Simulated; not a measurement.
## Sc2CCl2 MXene monolayer in a perpendicular field

Aim: how the Sc2CCl2 MXene monolayer screens a field along its normal, and what the field does to its bands. A positive field points along +c.

Calculated with an electronic-structure code; plane-wave DFT, PBE-D3(BJ), built-in PAW.

## 1. The structure

The cell holds 5 atoms: 2 Cl, 2 Sc and 1 C. Its edges and angles: a = 3.226 Å, b = 3.226 Å, c = 43.029 Å, α = 90.0°, β = 90.0°, γ = 120.0°. Vacuum lies along c.

## 2. Relaxing the slab

The starting cell is a guess, so the in-plane lattice and the atoms are relaxed first, with the slab cut off from its images along the normal.

input.yaml

```yaml
crystal:
  lattice:
    - [3.22608, 0.0, 0.0]
    - [-1.61304, 2.7938672346, 0.0]
    - [0.0, 0.0, 43.0291262556]
  atoms:
    - { symbol: Cl, position: [0.3333333333, 0.6666666667, 0.4299413353] }
    - { symbol: Sc, position: [0.6666666667, 0.3333333333, 0.4704171261] }
    - { symbol: C, position: [0.0, 0.0, 0.5] }
    - { symbol: Sc, position: [0.3333333333, 0.6666666667, 0.5295828739] }
    - { symbol: Cl, position: [0.6666666667, 0.3333333333, 0.5700586647] }
  periodic: [true, true, false]
kpoints:
  mp_grid: { grid: [12, 12, 1] }
hamiltonian:
  xc: pbe
  dispersion: d3bj
scf:
  occupations: { method: fermi_dirac, width: 0.05 }
  convergence: { dr2_threshold: 1.0e-09 }
relax:
  f_tol: 0.004
  max_steps: 90
  cell: {}
output:
  write_potential: true
  write_density: true
  volumetric_format: npy
```

The run is started by

```sh
$ dft run input.yaml --threads 2 --pin off --max-ram 3072MiB --backend cpu --events-out ev --progress --plain --runs-dir out
```

Numbers of over 12 decimals in the logs are rounded to 6 here.

Output:

```text
Warning: relax.cell: scf.convergence.dr2_threshold = 1e-9 eV is looser than the 1.94603346722e-10 eV advised for a relaxation that steers and ends on the stress (1e-10 eV for each atom of the cell: 5, times the square of relax.cell.stress_2d_tol = 0.05 N/m over 16.0 Å (the atoms' height at the walk's start and 5 Å past either face), 3.119e-2 GPa, over a crystal's default 0.05). What an SCF threshold leaves in a stress goes as its square root, and in the free energy as the threshold itself, and one threshold admits the most on a small cell: [figures from the program's tests cut] Set scf.convergence.dr2_threshold to 1.94603346722e-10 eV or tighter. [rest of the remark cut]
Engine: dft, aarch64-unknown-linux-gnu
Pseudopotentials: kind: paw
Pseudopotential: Cl, paw, valence charge 7, recommended cutoff 420 eV (normal), Cl.paw
Pseudopotential: Sc, paw, valence charge 11, recommended cutoff 420 eV (normal), Sc.paw
Pseudopotential: C, paw, valence charge 4, recommended cutoff 420 eV (normal), C.paw
Functional definition: PBE
  parameter kappa = 0.804
  parameter beta = 0.066725
  exchange = pbe_x(kappa = kappa, mu = beta*pi^2/3)
  correlation = pbe_c(beta = beta)
Crystal: 5 atoms, lattice volume = 387.832 Å³
Basis set: ecut = 420 eV, 7715 PW (Γ), exchange–correlation on 48×48×576 points (8 copies of the dense FFT grid, shifted against one another)
Bands: 25, of which v1, the nominal top of the filled ones, is band 20 counted from 1 (19 counted from 0)
Symmetry: 12 space group operations
Space group: P-3m1 (ITA 164), of the structure as read, at distance tolerance 7.3e-5 Å
k-points: 19 of 144
Non-local potential: Cl, projectors of the file, l = 0: 2, l = 1: 2, l = 2: 2
Non-local potential: Sc, projectors of the file, l = 0: 3, l = 1: 2, l = 2: 3, l = 3: 1
Non-local potential: C, projectors of the file, l = 0: 2, l = 1: 2, l = 2: 1
PAW form: soft (Blöchl's): semilocal exchange-correlation on the pseudo side does not see the compensation charge
PAW one-centre angular grid: Cl, 110 points (default); XC on 64 Gauss nodes
PAW one-centre angular grid: Sc, 590 points (default); XC on 64 Gauss nodes
PAW one-centre angular grid: C, 110 points (default); XC on 64 Gauss nodes
Initial density: superposition of atomic densities (neutral atoms: chi_scale 0, normalization atom), corrected by the library's trained network
Initial wavefunctions: pseudopotential atomic-orbital guess
Functional: x = pbe(κ = 0.804, μ = 0.219515), c = pbe(β = 0.066725)
SCF iter   1: F=—  HF=-6690.213687 eV  |F-HF|=—  |Δ(HF+E_count)|=         —  Δρ=1.68e-3  dr2=6.35e-2  ethr=1.77e-3  ⟨swp⟩=10.4  Hψ=3172  notcnv=0
preconditioner: auto → Resta (q_TF=auto, 1.868 Å⁻¹)  ε∞=2.1  [insulator: Δε(μ)=0.405 eV  Ē_g=8.772 eV  σ=0.050 eV  W_gap=0.97  n_scr=24 (ndim 8)  ℏωp=9.2 eV  f_vac=0.776  D(μ)=0.03/eV (n_scr^D=0)  ε∞_Penn≈2.1  vacuum switching on, ρ_ref=5.6e-3 e/Å³]
SCF iter   2: F=—  HF=-6690.204705 eV  |F-HF|=—  |Δ(HF+E_count)|=   8.98e-3  Δρ=1.19e-3  dr2=1.33e-2  ethr=1.59e-4  ⟨swp⟩=3.5  Hψ=1139  notcnv=0  defer=10
preconditioner: auto → LDOS  [insulator: Δε(μ)=0.380 eV  Ē_g=8.886 eV  σ=0.050 eV  W_gap=0.96  n_scr=24 (ndim 8)  ℏωp=9.2 eV  f_vac=0.775  D(μ)=0.05/eV (n_scr^D=2)  ε∞_Penn≈2.1  β→1.0]
SCF iter   3: F=—  HF=-6690.202769 eV  |F-HF|=—  |Δ(HF+E_count)|=   1.94e-3  Δρ=3.51e-4  dr2=7.62e-4  ethr=3.32e-5  ⟨swp⟩=2.8  Hψ=817  notcnv=0  defer=10
SCF iter   4: F=—  HF=-6690.202794 eV  |F-HF|=—  |Δ(HF+E_count)|=   2.57e-5  Δρ=1.91e-4  dr2=2.88e-4  ethr=1.91e-6  ⟨swp⟩=3.4  Hψ=1022  notcnv=0  defer=10
SCF iter   5: F=—  HF=-6690.202782 eV  |F-HF|=—  |Δ(HF+E_count)|=   1.28e-5  Δρ=5.23e-5  dr2=1.75e-5  ethr=7.20e-7  ⟨swp⟩=2.4  Hψ=702  notcnv=0  defer=10
SCF iter   6: F=—  HF=-6690.202771 eV  |F-HF|=—  |Δ(HF+E_count)|=   1.09e-5  Δρ=1.64e-5  dr2=1.75e-6  ethr=4.36e-8  ⟨swp⟩=2.9  Hψ=871  notcnv=0  defer=10
SCF iter   7: F=—  HF=-6690.202779 eV  |F-HF|=—  |Δ(HF+E_count)|=   8.47e-6  Δρ=3.41e-6  dr2=6.10e-8  ethr=4.36e-9  ⟨swp⟩=3.6  Hψ=1013  notcnv=0  defer=10
SCF iter   8: F=-6690.202779 eV  HF=-6690.202779 eV  |F-HF|=9.06e-9  |Δ(HF+E_count)|=   8.79e-8  Δρ=6.83e-7  dr2=9.53e-10  ethr=2.50e-12  ⟨swp⟩=11.1  Hψ=4682  notcnv=0
SCF 1 converged in 8 iterations: F = -6690.202779 eV  dr2 = 9.53e-10
  greatest PAW one-centre occupation: 0.998 electrons in one spin orbital (limit 2), on the Sc atom at site 3 (counted from 0), in its partial waves of l = 0
relax step   1: F+E_penalty+E_count = -6690.20277916 eV  Δ(F+E_penalty+E_count) = +0.000e0 eV  max|allowed force component| = 2.175e-1 eV/Å  Δτ_max = 0.0000 Å  P = +12.423 N/m  Ω = 387.832 Å³  fix = [c, alpha, beta]  reactions: c +0.000 N/m  (8 SCF iters, accepted)
Crystal: 5 atoms, lattice volume = 426.866 Å³
Basis set: ecut = 420 eV, 8375 PW (Γ), exchange–correlation on 48×48×576 points (8 copies of the dense FFT grid, shifted against one another)
Initial density: handed on by an earlier stage of this run
Initial wavefunctions: those handed on with the density
iter 1 solved again at ethr=3.12e-4 eV; its pass at ethr=3.10e-3 eV (dr2=1.25e-1 eV) is discarded
SCF iter   1: F=—  HF=-6690.554772 eV  |F-HF|=—  |Δ(HF+E_count)|=         —  Δρ=4.24e-3  dr2=1.24e-1  ethr=3.12e-4  ⟨swp⟩=2.7  Hψ=4421  notcnv=0
preconditioner: auto → Resta (q_TF=auto, 1.839 Å⁻¹)  ε∞=2.0  [insulator: Δε(μ)=0.875 eV  Ē_g=8.733 eV  σ=0.050 eV  W_gap=1.00  n_scr=24 (ndim 8)  ℏωp=8.8 eV  f_vac=0.788  D(μ)=0.00/eV (n_scr^D=0)  ε∞_Penn≈2.0  vacuum switching on, ρ_ref=5.5e-3 e/Å³]
SCF iter   2: F=—  HF=-6690.540230 eV  |F-HF|=—  |Δ(HF+E_count)|=   1.45e-2  Δρ=3.01e-3  dr2=4.39e-2  ethr=3.11e-4  ⟨swp⟩=2.6  Hψ=823  notcnv=0
SCF iter   3: F=—  HF=-6690.534131 eV  |F-HF|=—  |Δ(HF+E_count)|=   6.10e-3  Δρ=1.33e-3  dr2=7.10e-3  ethr=1.10e-4  ⟨swp⟩=2.8  Hψ=1030  notcnv=0  defer=12
SCF iter   4: F=—  HF=-6690.534036 eV  |F-HF|=—  |Δ(HF+E_count)|=   9.50e-5  Δρ=3.99e-4  dr2=7.64e-4  ethr=1.78e-5  ⟨swp⟩=2.4  Hψ=704  notcnv=0  defer=12
SCF iter   5: F=—  HF=-6690.534017 eV  |F-HF|=—  |Δ(HF+E_count)|=   1.89e-5  Δρ=1.39e-4  dr2=7.48e-5  ethr=1.91e-6  ⟨swp⟩=3.6  Hψ=1016  notcnv=0  defer=12
SCF iter   6: F=—  HF=-6690.534061 eV  |F-HF|=—  |Δ(HF+E_count)|=   4.40e-5  Δρ=3.52e-5  dr2=4.72e-6  ethr=1.87e-7  ⟨swp⟩=3.5  Hψ=982  notcnv=0  defer=12
SCF iter   7: F=—  HF=-6690.534065 eV  |F-HF|=—  |Δ(HF+E_count)|=   3.85e-6  Δρ=1.01e-5  dr2=3.44e-7  ethr=1.18e-8  ⟨swp⟩=3.0  Hψ=887  notcnv=0  defer=12
SCF iter   8: F=—  HF=-6690.534058 eV  |F-HF|=—  |Δ(HF+E_count)|=   6.54e-6  Δρ=2.15e-6  dr2=1.73e-8  ethr=8.59e-10  ⟨swp⟩=3.0  Hψ=948  notcnv=0  defer=12
[...]
SCF iter   6: F=—  HF=-6690.527965 eV  |F-HF|=—  |Δ(HF+E_count)|=   9.20e-6  Δρ=5.63e-5  dr2=1.31e-5  ethr=1.58e-7  ⟨swp⟩=2.9  Hψ=1000  notcnv=0  defer=10
SCF iter   7: F=—  HF=-6690.527961 eV  |F-HF|=—  |Δ(HF+E_count)|=   4.12e-6  Δρ=1.14e-5  dr2=4.34e-7  ethr=3.27e-8  ⟨swp⟩=3.0  Hψ=927  notcnv=0  defer=10
SCF iter   8: F=—  HF=-6690.527954 eV  |F-HF|=—  |Δ(HF+E_count)|=   6.94e-6  Δρ=2.11e-6  dr2=1.45e-8  ethr=1.08e-9  ⟨swp⟩=3.1  Hψ=990  notcnv=0  defer=10
SCF iter   9: F=—  HF=-6690.527954 eV  |F-HF|=—  |Δ(HF+E_count)|=   2.83e-9  Δρ=7.28e-7  dr2=1.29e-9  ethr=3.63e-11  ⟨swp⟩=3.6  Hψ=1083  notcnv=0  defer=10
SCF iter  10: F=-6690.527954 eV  HF=-6690.527954 eV  |F-HF|=1.18e-11  |Δ(HF+E_count)|=  7.46e-11  Δρ=8.20e-8  dr2=4.46e-11  ethr=2.50e-12  ⟨swp⟩=10.2  Hψ=3318  notcnv=0
SCF 3 converged in 10 iterations: F = -6690.527954 eV  dr2 = 4.46e-11
relax step   3: F+E_penalty+E_count = -6690.52795431 eV  Δ(F+E_penalty+E_count) = +6.104e-3 eV  max|allowed force component| = 9.441e-1 eV/Å  Δτ_max = 0.1023 Å  P = -2.664 N/m  Ω = 443.232 Å³  energy of the carried Pulay correction = -5.031e-3 eV  fix = [c, alpha, beta]  (10 SCF iters, rejected (line search))
[...]
relax step   4: F+E_penalty+E_count = -6690.59833641 eV  Δ(F+E_penalty+E_count) = -6.428e-2 eV  max|allowed force component| = 5.141e-2 eV/Å  Δτ_max = 0.0499 Å  P = +0.386 N/m  Ω = 432.413 Å³  energy of the carried Pulay correction = -4.102e-3 eV  fix = [c, alpha, beta]  reactions: c +0.000 N/m  (9 SCF iters, accepted)
[...]
relax step   5: F+E_penalty+E_count = -6690.59869898 eV  Δ(F+E_penalty+E_count) = -3.626e-4 eV  max|allowed force component| = 3.555e-2 eV/Å  Δτ_max = 0.0096 Å  P = -0.040 N/m  Ω = 433.543 Å³  energy of the carried Pulay correction = -4.200e-3 eV  fix = [c, alpha, beta]  reactions: c -0.000 N/m  (8 SCF iters, accepted)
[...]
relax step   6: F+E_penalty+E_count = -6690.59883715 eV  Δ(F+E_penalty+E_count) = -1.382e-4 eV  max|allowed force component| = 1.321e-3 eV/Å  Δτ_max = 0.0039 Å  P = +0.009 N/m  Ω = 433.577 Å³  energy of the carried Pulay correction = -4.203e-3 eV  fix = [c, alpha, beta]  reactions: c +0.000 N/m  (8 SCF iters, accepted)
[...]
relax step   7: F+E_penalty+E_count = -6690.60573565 eV  Δ(F+E_penalty+E_count) = -6.899e-3 eV  max|allowed force component| = 1.194e-3 eV/Å  Δτ_max = 0.0000 Å  P = +0.100 N/m  Ω = 433.577 Å³  fix = [c, alpha, beta]  reactions: c +0.000 N/m  stress off target by 1.00e-1 N/m on what of the cell is left free  SCF on the basis re-selected at this cell (its energy is not comparable with the rows above)  (6 SCF iters)
[...]
relax step   8: F+E_penalty+E_count = -6690.60573288 eV  Δ(F+E_penalty+E_count) = +2.775e-6 eV  max|allowed force component| = 3.436e-4 eV/Å  Δτ_max = 0.0011 Å  P = +0.003 N/m  Ω = 434.039 Å³  energy of the carried Pulay correction = -3.811e-5 eV  fix = [c, alpha, beta]  reactions: c +0.000 N/m  (7 SCF iters, accepted)
iter 1 solved again at ethr=2.83e-8 eV; its pass at ethr=3.10e-3 eV (dr2=1.13e-5 eV) is discarded
SCF iter   1: F=—  HF=-6690.605771 eV  |F-HF|=—  |Δ(HF+E_count)|=         —  Δρ=2.08e-6  dr2=2.74e-9  ethr=2.83e-8  ⟨swp⟩=7.1  Hψ=5257  notcnv=0
preconditioner: auto → Resta (q_TF=auto, 1.834 Å⁻¹)  ε∞=2.0  [insulator: Δε(μ)=0.863 eV  Ē_g=8.655 eV  σ=0.050 eV  W_gap=1.00  n_scr=24 (ndim 8)  ℏωp=8.7 eV  f_vac=0.782  D(μ)=0.00/eV (n_scr^D=0)  ε∞_Penn≈2.0  vacuum switching on, ρ_ref=5.4e-3 e/Å³]
SCF iter   2: F=—  HF=-6690.605778 eV  |F-HF|=—  |Δ(HF+E_count)|=   6.92e-6  Δρ=1.14e-6  dr2=2.12e-9  ethr=6.85e-12  ⟨swp⟩=5.7  Hψ=1800  notcnv=0
SCF iter   3: F=-6690.605783 eV  HF=-6690.605780 eV  |F-HF|=3.27e-6  |Δ(HF+E_count)|=   1.84e-6  Δρ=7.57e-7  dr2=2.16e-10  ethr=2.50e-12  ⟨swp⟩=14.5  Hψ=4067  notcnv=0
SCF 9 converged in 3 iterations: F = -6690.605783 eV  dr2 = 2.16e-10
relax step   9: F+E_penalty+E_count = -6690.60578324 eV  Δ(F+E_penalty+E_count) = -5.036e-5 eV  max|allowed force component| = 3.401e-4 eV/Å  Δτ_max = 0.0000 Å  P = +0.004 N/m  Ω = 434.039 Å³  fix = [c, alpha, beta]  reactions: c +0.000 N/m  stress off target by 3.64e-3 N/m on what of the cell is left free  SCF on the basis re-selected at this cell (its energy is not comparable with the rows above)  (3 SCF iters)
basis re-selected at this cell: Δ(F+E_penalty+E_count) = -5.036e-5 eV, ΔP = +0.000 N/m vs the last step (what re-selecting the basis moved, of the pressure what is left beyond the Pulay correction that the steps carried, after the strain that the cell walked since its last selection, with what the two solves' SCF thresholds leave and, on support functions, any second-order correction that the steps lacked; it is no m [...]
WARN: The output density's exchange-correlation potential varies sharply where the density is thin. Do not read a vacuum level from v_tot or v_xc, or from such a field of the output density. On a cell that repeats whose density bears no net charge and no dipole along the vacuum's axis use v_es (v_loc + v_h of the components); under efield.dipole_correction with no amplitude use v_es + v_field, which holds any externa [...]
SCF converged after 3 iterations
Free energy (F): -6690.605783 eV
Harris-Foulkes:  -6690.605780 eV  (|F-HF|=3.27e-6)
Internal energy: -6690.605772 eV  (E = F + TS)
E sigma→0 (E₀):  -6690.605778 eV
Entropy (-TS):   -0.000011 eV (-0.002 meV/atom)
Fermi energy:    -5.516603 eV
--- Per-component energies (eV) ---
  E_band       = -879.797462
  E_kinetic    = 936.759464
  E_local      = -123396.364376  (includes V_loc(G=0)·N_el)
  E_nonlocal   = 244.612792
  E_hartree    = 61065.793087
  E_xc         = -474.735620
  E_vxc        = -566.982995  (∫ρ·V_xc dr)
  E_paw        = -3326.749325  (= ΣΔE_a)
  E_vpaw       = -229.408719  (= ΣTr[D̂ρ^β])
  E_aug_tail   = 0.000206  (compensation charges beyond the density's cutoff)
  E_ewald      = 58261.337335
  E_disp       = -1.259335  (pairwise vdW)
  E_smearing   = -0.000011  (= −TS)
  E_closure    = 0.000000  (closes the sum)
  Σ components = -6690.605783   (vs F -6690.605783, Δ=0.00e0)
--- Forces (eV/Å), atoms counted from 1 ---
  atom   1  Cl     0.00000000    -0.00000000    -0.00034010
  atom   2  Sc     0.00000000     0.00000000     0.00002443
  atom   3  C      0.00000000    -0.00000000     0.00000000
  atom   4  Sc     0.00000000    -0.00000000    -0.00002443
  atom   5  Cl     0.00000000     0.00000000     0.00034010
  max |Σ_I F_I| component: 1.85e-17 eV/Å
--- 2D stress c σ (N/m, compression-positive) ---
        0.003637       0.000000      -0.000000
       -0.000000       0.003637       0.000000
       -0.000000       0.000000       0.000000
  P = ½ c Tr σ = 0.0036 N/m
--- Band table (eV; the first three rows and the last of 19) ---
  k-point 0: bands = [... 16 lower, -8.1775, -6.8906, -5.9494, -5.9494, -3.4328, -3.4328, -3.1832, -2.0503, ... 1 higher]
  k-point 1: bands = [... 16 lower, -8.2188, -6.8456, -6.1849, -6.0085, -3.5646, -3.3176, -3.1141, -2.1311, ... 1 higher]
  k-point 2: bands = [... 16 lower, -8.3308, -6.8019, -6.6337, -6.1239, -3.9376, -3.0197, -2.9173, -2.1704, ... 1 higher]
  k-point 18: bands = [... 16 lower, -9.4080, -7.4562, -7.4562, -6.5207, -2.9401, -2.6167, -2.6167, -1.6007, ... 1 higher]
  the weakly bound empty levels are not read free of the cell's end (no_gap_told)
--- Relaxed structure (7 steps of the walk, 6 accepted, 2 SCFs on fresh bases) ---
  F+E_penalty+E_count = -6690.60578324 eV   max|allowed force component| = 3.401e-4 eV/Å   (the final SCF, on the basis selected at the relaxed cell)
  cell:  # Å, volume = 434.0393 Å³
    - [3.412856, 0.0, 0]
    - [-1.706428, 2.955620, 0]
    - [0, 0, 43.0291262556]
  atoms:
    - { symbol: Cl, position: [0.333333, 0.666667, 0.432690] }
    - { symbol: Sc, position: [0.666667, 0.333333, 0.471506] }
    - { symbol: C, position: [0, 0, 0.5] }
    - { symbol: Sc, position: [0.333333, 0.666667, 0.528494] }
    - { symbol: Cl, position: [0.666667, 0.333333, 0.567310] }
```

The job ended after 63 s (2 threads of Arm Neoverse V2, shared host; peak memory 0.7 GiB).

The steps of the relaxation:

```
step  energy less that of the first step (eV)  largest force component (eV/Å)  volume (Å³)
   1                                   0.0000                          0.2175       387.83
   2                                  -0.3313                          0.9878       426.87
   3                                  -0.3252                          0.9441       443.23
   4                                  -0.3956                          0.0514       432.41
   5                                  -0.3959                          0.0356       433.54
   6                                  -0.3961                          0.0013       433.58
  7*                                  -0.4030                          0.0012       433.58
   8                                  -0.4030                          0.0003       434.04
  9*                                  -0.4030                          0.0003       434.04
```

Relaxation steps marked * repeat the geometry before them on a plane-wave basis chosen anew for their cell, so energy and pressure can jump there. Relaxation step 3 was tried and not accepted.

The run keeps the 12 symmetry operations that it works with, so distortions that break them were not tested.

```
cell as run  before  after  change
      a (Å)   3.226  3.413  +5.8 %
      b (Å)   3.226  3.413  +5.8 %
```

The atoms that moved most (Å, along periodic axes as changes of fractional coordinates times the final cell, across vacuum about the mean position):

```
atom     dx     dy      dz  length
 Cl5  0.000  0.000  -0.118   0.118
 Cl1  0.000  0.000   0.118   0.118
 Sc2  0.000  0.000   0.047   0.047
 Sc4  0.000  0.000  -0.047   0.047
```

The relaxed structure:

```xyz
5
Lattice="3.4129 0.0000 0.0000 -1.7064 2.9556 0.0000 0.0000 0.0000 43.0291" Properties=species:S:1:pos:R:3
Cl    0.0000    1.9704   18.6183
Sc    1.7064    0.9852   20.2885
C     0.0000    0.0000   21.5146
Sc    0.0000    1.9704   22.7407
Cl    1.7064    0.9852   24.4108
```

The lattice constant a goes from 3.226 to 3.413 Å.

(Part 1 of 2 ends here.)

[Logs are printed without paths, hosts, clocks, repeated set-up lines and the standing remarks that a program may print on its own settings, such as how far it seeks lower states.]

[Hosts, paths, dates, database ids (printed as entryN), source tags and the programs' standing remarks are cut or masked in the printed files.]

[Maps of the electrostatic potential energy from the program leave out the sawtooth potential of an applied field or a dipole correction, so their vacuum need not be flat; planar profiles and work functions include it.]
